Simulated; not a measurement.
# The 1T-HfSSe bilayer (AA) under a gate, part 2 of 3

Aim: charge, voltage and capacitance of the 1T-HfSSe bilayer (AA) in a field-effect set-up.

Plane-wave DFT, PBE-D3(BJ), built-in PAW.

So far. Step 2 (Relaxing the slab): The lattice constant a goes from 3.700 to 3.668 Å.

### 3. Gated layer, added electrons 0, start network

The slab is cut off from its images along the normal. A charged sheet stands for each gate, the layer takes the opposite charge, and a barrier ahead of the sheet keeps electrons from leaking to it. The uncharged case sets the zero; a dense mesh is needed because few carriers fill a small part of the zone.

The cell differs from the one that the last finished run ended in (c 50.574 → 48.800 Å).

input.yaml

```yaml
crystal:
  lattice:
    - [3.6679284319, 0.0, 0.0]
    - [-1.833964216, 3.1765192013, 0.0]
    - [0.0, 0.0, 48.8004742129]
  atoms:
    - { symbol: Se, position: [0.6666666667, 0.3333333333, 0.4077829226] }
    - { symbol: Hf, position: [0.0, 0.0, 0.4413315662] }
    - { symbol: S, position: [0.3333333333, 0.6666666667, 0.4700633647] }
    - { symbol: Se, position: [0.6666666667, 0.3333333333, 0.5299463922] }
    - { symbol: Hf, position: [0.0, 0.0, 0.5634233024] }
    - { symbol: S, position: [0.3333333333, 0.6666666667, 0.5922170774] }
  periodic: [true, true, false]
  symmetry: { detect: true }
kpoints:
  mp_grid: { grid: [48, 48, 1] }
  band_path:
    path: [[0, 0, 0], [0.5, 0, 0], [0.33333333, 0.33333333, 0], [0, 0, 0]]
    npoints: 16
hamiltonian:
  xc: pbe
  dispersion: d3bj
scf:
  occupations: { method: fermi_dirac, width: 0.02585 }
  convergence: { dr2_threshold: 1.0e-10 }
output:
  forces: true
  eigenvalues: true
  dos: { projected: true, e_range: [-3, 3], de: 0.01 }
  write_potential: true
  write_density: true
  volumetric_format: npy
  elf: true
external_charges:
  - { charge: 0, barrier: 10, axis: 3, height: 32.4, sigma: 0.25 }
```

Run with:

```bash
$ dft run input.yaml --threads 4 --pin off --max-ram 16384MiB --backend cpu --events-out ev --progress --plain --runs-dir out
```

Numbers of over 12 decimals in the logs are rounded to 6 here.

Output:

```text
[...]
Crystal: 6 atoms, lattice volume = 568.586 Å³
Basis set: ecut = 420 eV, 11071 PW (Γ), exchange–correlation on 50×50×720 points (8 copies of the dense FFT grid, shifted against one another)
Bands: 58, of which v1, the nominal top of the filled ones, is band 48 counted from 1 (47 counted from 0)
Symmetry: 6 space group operations
[...]
k-points: 217 of 2304 (time reversal used)
[...]
SCF iter   1: F=—  HF=-44195.461802 eV  |F-HF|=—  |Δ(HF+E_count)|=         —  Δρ=9.08e-4  dr2=2.64e-2  ethr=1.77e-3  ⟨swp⟩=13.2  Hψ=75966  notcnv=0  defer=198
[...]
SCF iter  14: F=-44195.459051 eV  HF=-44195.459051 eV  |F-HF|=5.09e-11  |Δ(HF+E_count)|=  3.35e-10  Δρ=5.55e-8  dr2=3.35e-11  ethr=1.00e-12  ⟨swp⟩=22.3  Hψ=107799  notcnv=0
SCF 1 converged in 14 iterations: F = -44195.459051 eV  dr2 = 3.35e-11
[...]
NSCF: frozen V_eff on 49 k-points
[...]
SCF converged after 14 iterations
Free energy (F): -44195.459051 eV
[...]
Internal energy: -44195.459051 eV  (E = F + TS)
E sigma→0 (E₀):  -44195.459051 eV
Entropy (-TS):   -0.000000 eV (-0.000 meV/atom)
Fermi energy:    -5.380819 eV
[...]
--- Forces (eV/Å), atoms and charges each counted from 1 ---
  atom   1  Se    -0.00000000     0.00000000    -0.00000909
  atom   2  Hf    -0.00000000    -0.00000000     0.00186264
  atom   3  S     -0.00000000    -0.00000000     0.00073241
  atom   4  Se     0.00000000     0.00000000    -0.00134912
  atom   5  Hf    -0.00000000    -0.00000000    -0.00189990
  atom   6  S     -0.00000000    -0.00000000    -0.00328795
  external charge   1     0.00000000     0.00000000     0.00395098
  max |Σ_I F_I| component, the external charges' with the atoms': 1.80e-8 eV/Å
--- Band table (eV; the first three rows and the last of 217) ---
  k-point 0: bands = [... 44 lower, -5.7768, -5.7768, -5.6841, -5.6841, -4.1250, -4.1250, -4.1002, -4.1002, ... 6 higher]
  k-point 1: bands = [... 44 lower, -5.8210, -5.7947, -5.7288, -5.7006, -4.1172, -4.1055, -4.0911, -4.0797, ... 6 higher]
  k-point 2: bands = [... 44 lower, -5.9429, -5.8529, -5.8452, -5.7477, -4.1018, -4.0738, -4.0493, -4.0218, ... 6 higher]
  k-point 216: bands = [... 44 lower, -7.9039, -7.8968, -7.7905, -7.7856, -3.3872, -3.3154, -2.9063, -2.7413, ... 6 higher]
```

Run time: 7.6 min. Hardware: 4 threads of Arm Neoverse V1, shared host; peak memory 4.3 GiB; 30 min of CPU time.

This step gave:

```yaml
gap_along_the_path: 0.6419 eV
smallest_direct_gap_along_the_path: 1.559 eV
gap_the_smaller_of_path_and_mesh: 0.6419 eV
potential_beyond_the_upper_barrier_and_gate_less_the_barrier_from_the_fermi_level: 5.377 eV
```

Running mean over a fixed 2.6 Å (it still follows the layers) of the planar mean; beyond a gate it holds the 10 eV model barrier. The electron's electrostatic potential energy less the Fermi level by z:

```tsv
z (Å)	electron's electrostatic potential energy less the Fermi level (eV)
4	5.39
6	5.39
8	5.39
10	5.39
12	5.38
14	5.38
16	5.38
18	4.48
20	-3.03
22	-7.76
24	0.462
26	-3.31
28	-7.69
30	1.68
32	8.81
34	15.3
36	15.4
38	15.4
40	15.4
42	15.4
44	15.4
```

The density of states has structure finer than the step of the table below, so its rows give means over 0.2 eV, whole bins alone (the curve runs from -3 to 2.32 eV). Peaks (eV: height): -2.82: 13.5, -2.73: 6.59, -2.53: 9.91, -2.26: 7.82, -1.72: 7.77, -1.42: 10.2, -1.32: 6.62.

The density of states by energy, zero at the Fermi level of the run, which the smearing sets inside the gap; means over each step:

energy (eV), density of states (states/eV a cell) and a bar:
```
     -2.8        8.1 ##############################
     -2.6        3.9 ###############
     -2.4        3.0 ###########
     -2.2        5.4 ####################
     -2.0        4.9 ##################
     -1.8        6.1 #######################
     -1.6        6.1 #######################
     -1.4        6.5 ########################
     -1.2        2.6 ##########
     -1.0        2.4 #########
     -0.8        1.9 #######
     -0.6        0.7 ###
     -0.4        0.4 ##
     -0.2        0.0 
      0.0        0.0 
      0.2        0.0 
      0.4        1.2 ####
      0.6        2.2 ########
      0.8        2.4 #########
      1.0        2.8 ##########
      1.2        3.7 ##############
      1.4        4.7 #################
      1.6        2.7 ##########
      1.8        2.8 ###########
      2.0        2.9 ###########
      2.2        3.1 ###########
```

Projected DOS per atom over height of the atomic layer and energy from the Fermi level. Layers: Se Hf S Se Hf S from below.

Values in states/eV, 22 rows by 6 columns, each cell a mean:
```
0.25 1.11 0.18 0.22 1.06 0.18
0.18 1.06 0.14 0.18 1.11 0.16
0.16 1.01 0.12 0.15 1.01 0.13
0.20 1.38 0.14 0.19 1.44 0.15
0.21 1.68 0.18 0.19 1.63 0.18
0.15 1.04 0.16 0.15 1.02 0.16
0.12 0.87 0.15 0.12 0.86 0.15
0.09 0.75 0.13 0.09 0.73 0.13
0.01 0.10 0.02 0.01 0.08 0.02
0.00 0.00 0.00 0.00 0.00 0.00
0.01 0.00 0.00 0.01 0.00 0.00
0.16 0.02 0.08 0.14 0.02 0.07
0.26 0.07 0.11 0.24 0.06 0.12
0.70 0.14 0.40 0.74 0.12 0.46
0.67 0.18 0.36 0.73 0.18 0.38
1.84 0.34 0.93 1.74 0.35 0.87
1.91 0.39 0.91 1.86 0.36 0.92
1.51 0.36 0.70 1.49 0.35 0.68
1.63 0.41 0.61 1.44 0.33 0.70
0.98 0.35 0.49 0.93 0.33 0.50
1.11 0.47 0.56 0.99 0.45 0.58
1.15 0.79 1.51 1.80 1.07 1.47
```
Columns: height of the atomic layer (Å) from 19.9 to 28.9 (not evenly spaced); rows upwards: energy from the Fermi level (eV) from -2.98 to 2.32.

Electronic bands along the path, in eV, zero at the Fermi level of the run, which the smearing sets inside the gap:

```tsv
point	band 45	band 46	band 47	band 48	band 49	band 50	band 51	band 52
Γ	-0.40	-0.40	-0.30	-0.30	1.26	1.26	1.28	1.28
halfway	-1.46	-1.35	-1.23	-1.08	0.79	0.83	2.49	2.54
M	-2.28	-1.71	-1.55	-1.41	0.34	0.42	3.25	3.25
halfway	-2.62	-2.37	-2.16	-1.93	1.17	1.35	2.94	2.99
K	-2.52	-2.52	-2.41	-2.40	1.99	2.07	2.47	2.64
halfway	-2.00	-1.96	-1.38	-1.22	1.42	1.51	1.85	2.01
Γ	-0.40	-0.40	-0.30	-0.30	1.26	1.26	1.28	1.28
```

Electrostatic potential energy in the ca plane at fractional y = 0.000, with atoms of Hf within 0.2 Å of it. With pseudopotentials it is smooth inside the atoms' cores, unlike the true potential.

Values in eV, 6 rows by 16 columns, each cell a mean:
```
  0   0   0   0   0   0  -1  -6 -37 -37  -7  -1  -1  -7 -39 -35
  0   0   0   0   0   0  -1  -5 -15 -16  -5  -1  -2  -5 -17 -15
  0   0   0   0   0   0  -3  -8  -5  -6  -6  -2  -4  -8  -5  -6
  0   0   0   0   0   0  -3  -7  -7  -7  -5  -1  -3  -7  -7  -7
  0   0   0   0   0   0  -1  -5 -23 -24  -5  -1  -1  -6 -25 -21
  0   0   0   0   0   0  -1  -7 -39 -40  -7  -1  -1  -8 -41 -38
```
Columns run along c (16.0 Å, from fractional 0.26 to 0.59 of the cell; values clipped at the 3rd and 97th percentile), rows up along a (3.7 Å). Atoms in or near the plane, at fractional coordinates: Hf at (0.44, 0.00), Hf at (0.56, 0.00).

ELF in the ca plane at fractional y = 0.000, with atoms of Hf within 0.2 Å of it. It is the smooth field of the valence electrons, not physical close to the nuclei.

Ten even steps from '0' (0.00) to '9' (0.84), each cell a mean:
```
00000000000000011159997200000001103899940000
00000000000001233236874122100013422588622321
00000000000024577522222466410146764222236764
00000000000246888852125888620268887411378886
00000000001357888874247899720378888533589987
00000000001357888863236898720278887522589987
00000000000135778741113687510157875211257875
00000000000012455324552244200024542355323442
00000000000000122148996111000001212799831110
00000000000000010169998200000000103899950000
```
Columns run along c (16.0 Å, from fractional 0.29 to 0.62 of the cell), rows up along a (3.7 Å). Atoms in or near the plane, at fractional coordinates: Hf at (0.44, 0.00), Hf at (0.56, 0.00).

Valence density in the ca plane at fractional y = 0.000, with atoms of Hf within 0.2 Å of it. It is the smooth field of the valence electrons, not physical close to the nuclei.

Ten steps, logarithmic in the rise over the least value, from '0' (0 e/Å³) to '9' (30 e/Å³), each cell a mean:
```
00000000000000000147985200000000002689731000
00000000000000000125663100000000011466421000
00000000000000011112221110000000111122211100
00000000000000111111111111000001111111111110
00000000000000111110001111100001111100111110
00000000000000111111011111000001111100111110
00000000000000011111111111000001111111111100
00000000000000001113442100000000011244311000
00000000000000000136874100000000002578631000
00000000000000000158996200000000003799841000
```
Columns run along c (16.0 Å, from fractional 0.29 to 0.62 of the cell), rows up along a (3.7 Å). Atoms in or near the plane, at fractional coordinates: Hf at (0.44, 0.00), Hf at (0.56, 0.00).

The gap, the smaller of path and mesh, is 0.642 eV.

### 4. Gated layer, added electrons 1×10¹³ per cm², start atoms

input.yaml, the sections that differ from step 3:

```yaml
total_charge: -0.011651
kpoints:
  mp_grid: { grid: [48, 48, 1] }
output:
  forces: true
  eigenvalues: true
  write_potential: true
  write_density: true
  volumetric_format: npy
external_charges:
  - { charge: 0, barrier: 10, axis: 3, height: 32.4, sigma: 0.25 }
  - { charge: 0.011651, axis: 3, height: 33.9, sigma: 0.5 }
# crystal, hamiltonian, scf: as in step 3
```

Output:

```text
[...]
Crystal: 6 atoms, lattice volume = 568.586 Å³
Basis set: ecut = 420 eV, 11071 PW (Γ), exchange–correlation on 50×50×720 points (8 copies of the dense FFT grid, shifted against one another)
Bands: 58, of which v1, the nominal top of the filled ones, is band 48 counted from 1 (47 counted from 0)
Symmetry: 6 space group operations
[...]
k-points: 217 of 2304 (time reversal used)
[...]
SCF iter   1: F=—  HF=-44196.917196 eV  |F-HF|=—  |Δ(HF+E_count)|=         —  Δρ=2.37e-2  dr2=5.00e0  ethr=3.10e-3  ⟨swp⟩=12.7  Hψ=73147  notcnv=0  defer=4
[...]
SCF iter  16: F=-44195.514146 eV  HF=-44195.514146 eV  |F-HF|=4.00e-10  |Δ(HF+E_count)|=  6.26e-10  Δρ=4.17e-8  dr2=1.79e-11  ethr=1.00e-12  ⟨swp⟩=8.3  Hψ=78809  notcnv=0
SCF 1 converged in 16 iterations: F = -44195.514146 eV  dr2 = 1.79e-11
[...]
SCF converged after 16 iterations
Free energy (F): -44195.514146 eV
[...]
Internal energy: -44195.513253 eV  (E = F + TS)
E sigma→0 (E₀):  -44195.513700 eV
Entropy (-TS):   -0.000893 eV (-0.149 meV/atom)
Fermi energy:    -4.698165 eV
[...]
--- Forces (eV/Å), atoms and charges each counted from 1 ---
  atom   1  Se     0.00000000     0.00000000     0.00191995
  atom   2  Hf    -0.00000000    -0.00000000    -0.00795143
  atom   3  S     -0.00000000    -0.00000000     0.00904291
  atom   4  Se     0.00000000     0.00000000     0.01066408
  atom   5  Hf    -0.00000000    -0.00000000    -0.05015751
  atom   6  S     -0.00000000    -0.00000000     0.03310460
  external charge   1     0.00000000     0.00000000     0.00443037
  external charge   2     0.00000000     0.00000000    -0.00105390
  max |Σ_I F_I| component, the external charges' with the atoms': 9.28e-7 eV/Å
--- Band table (eV; the first three rows and the last of 217) ---
  k-point 0: bands = [... 44 lower, -5.4177, -5.4177, -5.3062, -5.3062, -3.7655, -3.7655, -3.7204, -3.7204, ... 6 higher]
  k-point 1: bands = [... 44 lower, -5.4620, -5.4354, -5.3508, -5.3229, -3.7575, -3.7459, -3.7116, -3.7000, ... 6 higher]
  k-point 2: bands = [... 44 lower, -5.5848, -5.4855, -5.4740, -5.3702, -3.7418, -3.6947, -3.6895, -3.6424, ... 6 higher]
  k-point 216: bands = [... 44 lower, -7.5383, -7.5349, -7.4214, -7.4079, -3.0217, -2.9445, -2.5442, -2.3645, ... 6 higher]
```

Elapsed: 8 min, on 4 threads; peak memory 4.3 GiB.

This step gave:

```yaml
energy_at_zero_smearing: -44195.5137 eV
potential_beyond_the_upper_barrier_and_gate_less_the_barrier_from_the_fermi_level: 4.301 eV
```

Force by atom:

```tsv
atom	x (eV/Å)	y (eV/Å)	z (eV/Å)	size
Se1	0.0000	0.0000	0.0019	0.0019
Hf2	0.0000	0.0000	-0.0080	0.0080
S3	0.0000	0.0000	0.0090	0.0090
Se4	0.0000	0.0000	0.0107	0.0107
Hf5	0.0000	0.0000	-0.0502	0.0502
S6	0.0000	0.0000	0.0331	0.0331
```

Against the uncharged case this takes +1.08 V.

### 5. Gated layer, added electrons 3×10¹³ per cm², start atoms

Edit input.yaml of step 4 so:

```diff
@@ -14,3 +14,3 @@
   symmetry: { detect: true }
-total_charge: -0.011651
+total_charge: -0.034954
 kpoints:
@@ -31,2 +31,2 @@
   - { charge: 0, barrier: 10, axis: 3, height: 32.4, sigma: 0.25 }
-  - { charge: 0.011651, axis: 3, height: 33.9, sigma: 0.5 }
+  - { charge: 0.034954, axis: 3, height: 33.9, sigma: 0.5 }
```

Output:

```text
[...]
Crystal: 6 atoms, lattice volume = 568.586 Å³
Basis set: ecut = 420 eV, 11071 PW (Γ), exchange–correlation on 50×50×720 points (8 copies of the dense FFT grid, shifted against one another)
Bands: 58, of which v1, the nominal top of the filled ones, is band 48 counted from 1 (47 counted from 0)
Symmetry: 6 space group operations
[...]
k-points: 217 of 2304 (time reversal used)
[...]
--- Band table (eV; the first three rows and the last of 217) ---
  k-point 0: bands = [... 44 lower, -4.6986, -4.6986, -4.5627, -4.5627, -3.0452, -3.0452, -2.9714, -2.9714, ... 6 higher]
  k-point 1: bands = [... 44 lower, -4.7430, -4.7161, -4.6071, -4.5794, -3.0371, -3.0255, -2.9627, -2.9512, ... 6 higher]
  k-point 2: bands = [... 44 lower, -4.8660, -4.7657, -4.7301, -4.6269, -3.0216, -2.9692, -2.9462, -2.8937, ... 6 higher]
  k-point 216: bands = [... 44 lower, -6.8163, -6.8034, -6.6878, -6.6646, -2.3000, -2.2020, -1.8196, -1.6229, ... 6 higher]
[key lines of the parts left out:]
SCF converged after 15 iterations
Free energy (F): -44195.599101 eV
Fermi energy:    -3.942244 eV
```

Wall time 7.8 min (4 threads); peak memory 4.3 GiB; 31 min of CPU time.

Against the uncharged case this takes +2.58 V.

### 6. Gated layer, added electrons 6×10¹³ per cm², start atoms

Edit input.yaml of step 5 so:

```diff
@@ -14,3 +14,3 @@
   symmetry: { detect: true }
-total_charge: -0.034954
+total_charge: -0.069907
 kpoints:
@@ -31,2 +31,2 @@
   - { charge: 0, barrier: 10, axis: 3, height: 32.4, sigma: 0.25 }
-  - { charge: 0.034954, axis: 3, height: 33.9, sigma: 0.5 }
+  - { charge: 0.069907, axis: 3, height: 33.9, sigma: 0.5 }
```

Output:

```text
[...]
Crystal: 6 atoms, lattice volume = 568.586 Å³
Basis set: ecut = 420 eV, 11071 PW (Γ), exchange–correlation on 50×50×720 points (8 copies of the dense FFT grid, shifted against one another)
Bands: 58, of which v1, the nominal top of the filled ones, is band 48 counted from 1 (47 counted from 0)
Symmetry: 6 space group operations
[...]
k-points: 217 of 2304 (time reversal used)
[...]
--- Band table (eV; the first three rows and the last of 217) ---
  k-point 0: bands = [... 44 lower, -3.6270, -3.6270, -3.4658, -3.4658, -1.9662, -1.9662, -1.8711, -1.8711, ... 6 higher]
  k-point 1: bands = [... 44 lower, -3.6712, -3.6443, -3.5102, -3.4826, -1.9583, -1.9466, -1.8626, -1.8510, ... 6 higher]
  k-point 2: bands = [... 44 lower, -3.7941, -3.6932, -3.6331, -3.5302, -1.9434, -1.8906, -1.8461, -1.7936, ... 6 higher]
  k-point 216: bands = [... 44 lower, -5.7387, -5.7167, -5.6001, -5.5677, -1.2259, -1.1049, -0.7413, -0.5419, ... 6 higher]
[key lines of the parts left out:]
SCF converged after 15 iterations
Free energy (F): -44195.666145 eV
Fermi energy:    -2.837847 eV
```

Run time: 7.1 min. Hardware: 4 threads; peak memory 4.3 GiB; 28 min of CPU time.

Against the uncharged case this takes +4.79 V.

### 7. Gated layer, added electrons 10×10¹³ per cm², start atoms

Edit input.yaml of step 6 so:

```diff
@@ -14,3 +14,3 @@
   symmetry: { detect: true }
-total_charge: -0.069907
+total_charge: -0.116512
 kpoints:
@@ -31,2 +31,2 @@
   - { charge: 0, barrier: 10, axis: 3, height: 32.4, sigma: 0.25 }
-  - { charge: 0.069907, axis: 3, height: 33.9, sigma: 0.5 }
+  - { charge: 0.116512, axis: 3, height: 33.9, sigma: 0.5 }
```

Output:

```text
[...]
Crystal: 6 atoms, lattice volume = 568.586 Å³
Basis set: ecut = 420 eV, 11071 PW (Γ), exchange–correlation on 50×50×720 points (8 copies of the dense FFT grid, shifted against one another)
Bands: 58, of which v1, the nominal top of the filled ones, is band 48 counted from 1 (47 counted from 0)
Symmetry: 6 space group operations
[...]
k-points: 217 of 2304 (time reversal used)
[...]
--- Band table (eV; the first three rows and the last of 217) ---
  k-point 0: bands = [... 44 lower, -2.2245, -2.2245, -2.0358, -2.0358, -0.5515, -0.5515, -0.4387, -0.4387, ... 6 higher]
  k-point 1: bands = [... 44 lower, -2.2685, -2.2415, -2.0803, -2.0527, -0.5439, -0.5321, -0.4301, -0.4185, ... 6 higher]
  k-point 2: bands = [... 44 lower, -2.3908, -2.2897, -2.2033, -2.1004, -0.5300, -0.4764, -0.4139, -0.3612, ... 6 higher]
  k-point 216: bands = [... 44 lower, -4.3247, -4.2957, -4.1786, -4.1375, 0.1794, 0.3256, 0.6688, 0.8673, ... 6 higher]
[key lines of the parts left out:]
SCF converged after 16 iterations
Free energy (F): -44195.645420 eV
Fermi energy:    -1.399034 eV
```

Run time: 7.3 min. Hardware: 4 threads; peak memory 4.3 GiB.

Against the uncharged case this takes +7.66 V.

### 8. Gated layer, added electrons -1×10¹³ per cm², start atoms

Edit input.yaml of step 7 so:

```diff
@@ -14,3 +14,3 @@
   symmetry: { detect: true }
-total_charge: -0.116512
+total_charge: 0.011651
 kpoints:
@@ -31,2 +31,2 @@
   - { charge: 0, barrier: 10, axis: 3, height: 32.4, sigma: 0.25 }
-  - { charge: 0.116512, axis: 3, height: 33.9, sigma: 0.5 }
+  - { charge: -0.011651, axis: 3, height: 33.9, sigma: 0.5 }
```

Output:

```text
[...]
Crystal: 6 atoms, lattice volume = 568.586 Å³
Basis set: ecut = 420 eV, 11071 PW (Γ), exchange–correlation on 50×50×720 points (8 copies of the dense FFT grid, shifted against one another)
Bands: 58, of which v1, the nominal top of the filled ones, is band 48 counted from 1 (47 counted from 0)
Symmetry: 6 space group operations
[...]
k-points: 217 of 2304 (time reversal used)
[...]
--- Band table (eV; the first three rows and the last of 217) ---
  k-point 0: bands = [... 44 lower, -6.1552, -6.1552, -6.0556, -6.0556, -4.5192, -4.5192, -4.4477, -4.4477, ... 6 higher]
  k-point 1: bands = [... 44 lower, -6.1991, -6.1730, -6.1005, -6.0721, -4.5110, -4.4994, -4.4390, -4.4276, ... 6 higher]
  k-point 2: bands = [... 44 lower, -6.3196, -6.2255, -6.2234, -6.1192, -4.4950, -4.4426, -4.4224, -4.3704, ... 6 higher]
  k-point 216: bands = [... 44 lower, -8.2868, -8.2502, -8.1614, -8.1607, -3.7726, -3.6681, -3.2775, -3.1132, ... 6 higher]
[key lines of the parts left out:]
SCF converged after 16 iterations
Free energy (F): -44195.388640 eV
Fermi energy:    -6.091404 eV
```

The job ended after 7.6 min (4 threads; peak memory 4.4 GiB).

Against the uncharged case this takes -1.11 V.

(Continued in part 3 of 3.)

[Logs are printed without paths, hosts, clocks, repeated set-up lines and the standing remarks that a program may print on its own settings, such as how far it seeks lower states.]

[Hosts, paths, dates, database ids (printed as entryN), source tags and the programs' standing remarks are cut or masked in the printed files.]

[Maps of the electrostatic potential energy from the program leave out the sawtooth potential of an applied field or a dipole correction, so their vacuum need not be flat; planar profiles and work functions include it.]

[The density of states shown here was stored with 400 of the rows of the run's finer table, so its peaks can read low, often by over a quarter, or be missed, and its means over a window can be off by a tenth or more.]
